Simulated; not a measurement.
Computed results, one entry a study.

## CdPbS3 (model cell, started as cubic perovskite with Pb in the octahedra): from the cell to its phonons

It takes space group Pm-3m (No. 221, cubic). The conventional cell has a = 5.113 Å, b = 5.113 Å, c = 5.113 Å, α = 90.00°, β = 90.00°, γ = 90.00°. Nearest to Cd lie 12 S at 3.62 Å. Pb has 6 S at 2.56 Å nearest. Nearest to S lie 2 Pb at 2.56 Å. Farther neighbours and most contacts between anions are not listed.

```yaml
method: DFT r2SCAN, scalar-relativistic, plane waves, PAW; PAW set soft_1
program: unnamed code
settings_of_one_run: cutoff 500 eV, 8×8×8 k-mesh, 2×2×2 q-mesh, Methfessel-Paxton occupations, smearing width 0.2 eV, PAW set soft 1
cost: 4 runs, 42 min in all on 4 threads of Arm Neoverse V1, shared host (the runs of this entry)
notes: The structure was built from a prototype and need not be the compound’s stable phase. The program’s warnings: eigensolver not converged and vibrations at or below zero. With no gap, or one that is small against the smearing, the frequencies hang on the k mesh and the smearing, most of all near Kohn anomalies. Spin-orbit coupling is left out, which can matter for the heavy elements here. A phonon run warned that its eigensolver left some bands unconverged in a pass. The starting cell was built on a prototype and not taken from a measurement, so the phase need not exist. These are harmonic frequencies at zero temperature: anharmonic shifts, linewidths and thermal expansion are left out.
space_group_after_relaxation_within_0p01_a: Pm-3m
volume_per_atom: 26.7 Å³
electronic_character: no gap on this mesh
highest_optical_mode_at_the_zone_centre_no_lo_to_term: 344 cm⁻¹
lowest_optical_zone_centre_mode: -192 cm⁻¹
lowest_mode_on_the_q_mesh_acoustic_modes_at_gamma_apart: -202 cm⁻¹
highest_frequency_on_the_path_or_at_a_solved_wavevector: 361 cm⁻¹
imaginary_modes_on_the_2x2x2_q_mesh: yes
```

Modes are clearly imaginary (beyond 10i cm⁻¹) at 4 of the 4 irreducible wavevectors, most at q = (0, 0, -0.5) (201.8i cm⁻¹), so this structure is not a minimum of the energy. The optical modes at Γ span -192 to 344 cm⁻¹ (negative means imaginary).

[Logs are printed without paths, hosts, clocks, repeated set-up lines and the standing remarks that a program may print on its own settings, such as how far it seeks lower states.]

[Hosts, paths, dates, database ids (printed as entryN), source tags and the programs' standing remarks are cut or masked in the printed files.]
